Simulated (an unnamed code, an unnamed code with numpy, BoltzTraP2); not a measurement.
# Band extrema and thermoelectric coefficients of CdGeS2 (invented, CuAu-ordered zincblende type), part 2 of 3

Wanted: the gap, valleys, effective masses and constant-relaxation-time transport of CdGeS2 (invented, CuAu-ordered zincblende type).

unnamed code; DFT PBEsol, scalar-relativistic, plane waves, PAW.

So far, gap on the ground-state mesh (eV): step 3 (rough relaxation) 0.0918; step 4 (relaxation) 0.179; step 5 (tighter thresholds) 0.175; step 9 (effective masses) 0.175.

## Step 10: Boltzmann transport at constant relaxation time

Boltzmann transport with one relaxation time: doping only moves the chemical potential, and τ drops out of the Seebeck and Hall coefficients.

This step: DFT PBEsol, scalar-relativistic, plane waves, PAW (unnamed code with numpy post-processing).

Numbers from this step:

```yaml
hole_density_of_states_mass_at_300_k: 0.747 m_e, all valleys
electron_density_of_states_mass_at_300_k: 0.692 m_e, all valleys; rough where light
gap_used: 0.1754 eV
```

Rigid bands, constant relaxation time; rows that the mesh does not resolve are left out; y agrees with x. Transport, by row, the first 40 of 48 rows:

```
T (K)  doping (cm^-3, + holes)  mu - E_VBM (eV)  S x (uV/K)  S z (uV/K)  sigma/tau x (1/(Ω m s))  sigma/tau z (1/(Ω m s))  kappa_e/tau x (W/(m K s))  kappa_e/tau z (W/(m K s))  S² sigma/tau x (W/(m K² s))  S² sigma/tau z (W/(m K² s))  R_H, B along z (cm³/C)  Lorenz number (1e-8 V²/K²)  conductivity mass (m_e)  minority/majority carriers  mean S with tau ~ 1/DOS (uV/K)
  300                 -1.00e21           0.5654       -23.8      -126.7                  6.23e19                  2.65e18                    4.55e14                    2.87e13                      3.54e10                      4.25e10                -0.00612                        2.46                    0.665                    5.10e-12                            -0.2
  300                 -3.00e20           0.3425       -67.2       -12.9                  2.01e19                  1.02e18                    1.28e14                    6.88e12                      9.10e10                       1.70e8                 -0.0207                        2.12                    0.614                     9.50e-8                           -59.9
  300                 -1.00e20           0.2622      -135.2       -58.9                  6.71e18                  7.47e17                    4.18e13                    3.63e12                      1.23e11                       2.59e9                 -0.0623                        2.05                    0.597                     6.40e-6                           -82.6
  300                 -3.00e19           0.2084        -210        -137                  1.99e18                  3.45e17                    1.37e13                    1.52e12                      8.79e10                       6.49e9                  -0.208                        2.22                    0.586                     1.70e-4                          -123.6
  300                 -1.00e19           0.1712        -288      -214.5                  6.63e17                  1.35e17                    4.90e12                    8.44e11                      5.50e10                       6.19e9                  -0.621                        2.43                     0.58                      0.0022                          -196.4
  300                 -3.00e18           0.1372      -371.1      -238.9                  2.06e17                  4.72e16                    2.31e12                    1.23e12                      2.84e10                       2.69e9                   -1.96                        4.24                    0.567                       0.026                          -273.7
  300                 -1.00e18            0.112      -380.3       -34.3                  8.68e16                  2.75e16                    2.69e12                    1.98e12                      1.26e10                     32200000                   -4.19                        12.2                        -                        0.17                          -262.3
  300                 -1.00e17           0.0918        -228       256.5                  5.18e16                  3.02e16                    3.85e12                    1.86e12                       2.69e9                       1.99e9                   -4.57                        23.8                        -                        0.82                           -85.9
  300                  1.00e17           0.0866        -154       307.8                  4.84e16                  3.36e16                    4.07e12                    1.71e12                       1.15e9                       3.18e9                    -3.8                        25.2                        -                        0.82                             -16
  300                  1.00e18           0.0664       162.4       386.3                  5.29e16                  6.14e16                    3.73e12                    1.16e12                       1.40e9                       9.16e9                   0.734                        17.2                        -                        0.17                           218.4
  300                  3.00e18           0.0412       306.6         348                  1.04e17                  1.49e17                    2.27e12                    1.14e12                       9.81e9                      1.81e10                    1.62                        5.29                    0.728                       0.026                           279.3
  300                  1.00e19           0.0069       257.1       256.6                  3.23e17                  4.79e17                    2.32e12                    2.72e12                      2.13e10                      3.15e10                   0.609                        2.18                    0.753                      0.0021                             211
  300                  3.00e19           -0.032       175.9       171.6                  9.56e17                  1.41e18                    5.80e12                    8.08e12                      2.96e10                      4.15e10                   0.207                        1.98                    0.764                     1.60e-4                           132.1
  300                  1.00e20          -0.0967          99        93.4                  3.10e18                  4.43e18                    2.01e13                    2.76e13                      3.04e10                      3.86e10                  0.0616                        2.13                    0.795                     3.90e-6                            62.4
  300                  3.00e20           -0.201        52.9        44.4                  8.67e18                  1.13e19                    6.11e13                    7.63e13                      2.43e10                      2.23e10                  0.0199                        2.31                    0.885                     2.30e-8                            21.5
  300                  1.00e21           -0.373        56.9        24.6                  2.38e19                  2.21e19                    2.17e14                    1.73e14                      7.68e10                      1.34e10                 0.00468                         2.9                     1.21                    8.80e-12                           -33.7
  600                 -1.00e21           0.5551       -50.4      -198.2                  6.13e19                  4.66e18                    8.71e14                    9.77e13                      1.56e11                      1.83e11                -0.00613                        2.41                    0.664                     1.10e-6                           -16.3
  600                 -3.00e20           0.3334      -115.5       -74.9                  1.98e19                  9.87e17                    2.27e14                    2.23e13                      2.65e11                       5.54e9                 -0.0207                        1.95                    0.623                     2.50e-4                           -96.8
  600                 -1.00e20           0.2325      -197.3       -95.1                  6.72e18                  5.60e17                    7.83e13                    1.33e13                      2.62e11                       5.07e9                 -0.0615                        2.02                    0.607                      0.0053                          -151.3
  600                 -3.00e19           0.1578      -266.8        -1.3                  2.22e18                  3.16e17                    4.80e13                    2.16e13                      1.58e11                       497000                  -0.179                        4.12                        -                        0.07                          -183.7
  600                 -1.00e19           0.1144      -250.7       175.7                  1.16e18                  3.30e17                    6.06e13                    2.30e13                      7.31e10                      1.02e10                  -0.287                        9.06                        -                        0.34                          -126.6
  600                 -3.00e18           0.0941        -196       236.8                  9.23e17                  3.98e17                    7.08e13                    2.07e13                      3.55e10                      2.23e10                  -0.288                        12.1                        -                        0.71                           -57.9
  600                 -1.00e18           0.0879      -171.7       248.9                  8.76e17                  4.27e17                    7.36e13                    1.99e13                      2.58e10                      2.65e10                  -0.273                        12.8                        -                        0.89                           -33.5
  600                 -1.00e17           0.0852      -159.6       253.4                  8.58e17                  4.42e17                    7.47e13                    1.95e13                      2.19e10                      2.84e10                  -0.264                          13                        -                        0.99                           -22.2
  600                  1.00e17           0.0846      -156.8       254.3                  8.54e17                  4.46e17                    7.49e13                    1.94e13                      2.10e10                      2.88e10                  -0.262                        13.1                        -                        0.99                           -19.7
  600                  1.00e18           0.0818      -143.9       258.1                  8.39e17                  4.62e17                    7.59e13                    1.91e13                      1.74e10                      3.08e10                   -0.25                        13.3                        -                        0.89                            -8.3
  600                  3.00e18           0.0756      -113.4       264.6                  8.12e17                  5.03e17                    7.77e13                    1.83e13                      1.05e10                      3.52e10                   -0.22                        13.6                        -                        0.71                            16.6
  600                  1.00e19            0.055        -2.7       270.4                  7.94e17                  6.81e17                    7.83e13                    1.66e13                      5650000                      4.98e10                 -0.0846                        12.7                        -                        0.34                            89.1
  600                  3.00e19           0.0098         161       237.4                  1.12e18                  1.37e18                    5.95e13                    1.86e13                      2.89e10                      7.73e10                  0.0975                        6.36                        -                       0.066                             152
  600                  1.00e20          -0.0713       167.3       157.2                  3.00e18                  4.01e18                    5.37e13                    4.45e13                      8.41e10                      9.91e10                  0.0576                        2.53                    0.847                      0.0045                           109.9
  600                  3.00e20          -0.1812       116.9        89.1                  8.30e18                  1.02e19                    1.37e14                    1.23e14                      1.13e11                      8.08e10                  0.0192                        2.47                    0.947                     1.80e-4                            45.7
  600                  1.00e21          -0.3367       109.3        52.4                  2.36e19                  2.05e19                    4.20e14                    2.88e14                      2.82e11                      5.63e10                  0.0046                        2.78                     1.25                     2.60e-6                           -14.7
  900                 -1.00e21           0.5396       -77.6      -237.4                  5.98e19                  7.21e18                    1.21e15                    2.01e14                      3.60e11                      4.07e11                -0.00614                         2.3                    0.667                     9.60e-5                           -34.4
  900                 -3.00e20           0.3139      -149.9      -178.7                  1.96e19                  1.26e18                    3.51e14                    9.53e13                      4.40e11                      4.01e10                 -0.0204                        2.19                    0.632                      0.0058                          -118.1
  900                 -1.00e20           0.1961      -213.1         0.4                  7.29e18                  7.82e17                    2.08e14                    9.45e13                      3.31e11                       101000                 -0.0534                         3.7                        -                       0.073                          -158.3
  900                 -3.00e19           0.1239      -201.4       175.1                  3.78e18                  9.32e17                    2.58e14                    8.42e13                      1.53e11                      2.86e10                  -0.086                        7.84                        -                        0.39                          -116.4
  900                 -1.00e19           0.0979      -163.5       211.9                  3.14e18                  1.12e18                    2.92e14                    7.55e13                      8.39e10                      5.01e10                 -0.0868                        9.91                        -                        0.73                           -73.8
  900                 -3.00e18           0.0885      -143.8       220.2                  2.97e18                  1.20e18                    3.03e14                    7.24e13                      6.15e10                      5.84e10                 -0.0835                        10.6                        -                        0.91                           -55.6
  900                 -1.00e18           0.0858      -137.6       222.1                  2.93e18                  1.23e18                    3.06e14                    7.16e13                      5.55e10                      6.08e10                 -0.0821                        10.7                        -                        0.97                           -50.2
  900                 -1.00e17           0.0845      -134.7       222.9                  2.91e18                  1.24e18                    3.08e14                    7.12e13                      5.29e10                      6.19e10                 -0.0814                        10.8                        -                           1                           -47.7
```

Mean of the diagonal. The Seebeck coefficient by p-type doping:

```
p-type doping (cm^-3)  300 K (μV/K)  600 K (μV/K)  900 K (μV/K)
               1.0e17          -0.1         -19.8           -15
               1.0e18           237          -9.9         -12.8
               3.0e18           320          12.6          -7.8
               1.0e19           257          88.3          10.2
               3.0e19           174           186          62.5
               1.0e20          97.1           164           163
               3.0e20          50.1           108           163
               1.0e21          46.1          90.3           128
```

The density of states has structure finer than the step of the table below, so its rows give means over 0.1 eV, whole bins alone (the curve runs from -1.5 to 1.66 eV). Peaks (eV: height): -0.44: 3.34, 1.50: 4.15.

Density of states against energy, zero at the valence-band maximum; means over each step:

energy (eV), density of states (states/eV/cell) and a bar:
```
     -1.4       1.01 ########
     -1.3       1.14 #########
     -1.2       1.26 ##########
     -1.1       1.39 ###########
     -1.0       1.53 #############
     -0.9       1.70 ##############
     -0.8       1.61 #############
     -0.7       1.54 #############
     -0.6       1.85 ###############
     -0.5       2.88 ########################
     -0.4       1.31 ###########
     -0.3       0.37 ###
     -0.2       0.25 ##
     -0.1       0.15 #
      0.0       0.03 
      0.1       0.00 
      0.2       0.06 
      0.3       0.28 ##
      0.4       0.31 ###
      0.5       0.32 ###
      0.6       0.45 ####
      0.7       0.63 #####
      0.8       0.86 #######
      0.9       1.09 #########
      1.0       1.38 ###########
      1.1       1.80 ###############
      1.2       2.10 #################
      1.3       2.45 ####################
      1.4       2.98 ########################
      1.5       3.65 ##############################
      1.6       2.78 #######################
```

The hot, lightly doped rows show conduction by both carriers. Its onset is set by the gap, which a semilocal level does not get right.

Settings: bands on 14×14×10 points, 1384 star functions (5 a point), sums on 81×81×60; no shift of the gap.

The thermal density-of-states mass of electrons, 0.69 mₑ, differs from 0.61 mₑ from the curvature and the valley count: further valleys within a few kT add their states.

Wall times in the study that this comes from, which may hold more runs than are used here (unnamed code, PBEsol, CdGeS2, 4 atoms, cutoff 420 eV), all on 2 threads of Intel Xeon Platinum 8488C (Sapphire Rapids), shared host:

| run | k-mesh | dense mesh | runs | wall time |
| --- | --- | --- | --- | --- |
| SCF | 6×6×4 | – | 1 | 3.2 s |
| cell relaxation | 6×6×4 | – | 1 | 12 s |
| cell relaxation | 8×8×6 | – | 2 | 17 to 25 s each |
| SCF, dense-mesh levels and bands, from a saved state | 8×8×6 | 14×14×10 | 1 | 20 s |
| SCF and states at listed k-points, from a saved state | 8×8×6 | – | 3 | 5.2 to 21 s each |

(Continued in part 3 of 3.)

[Launcher and loader lines and one remark on files are left out of these logs.]

[Logs are printed without paths, hosts, clocks, repeated set-up lines and the standing remarks that a program may print on its own settings, such as how far it seeks lower states.]

[Hosts, paths, dates, database ids (printed as entryN), source tags and the programs' standing remarks are cut or masked in the printed files.]
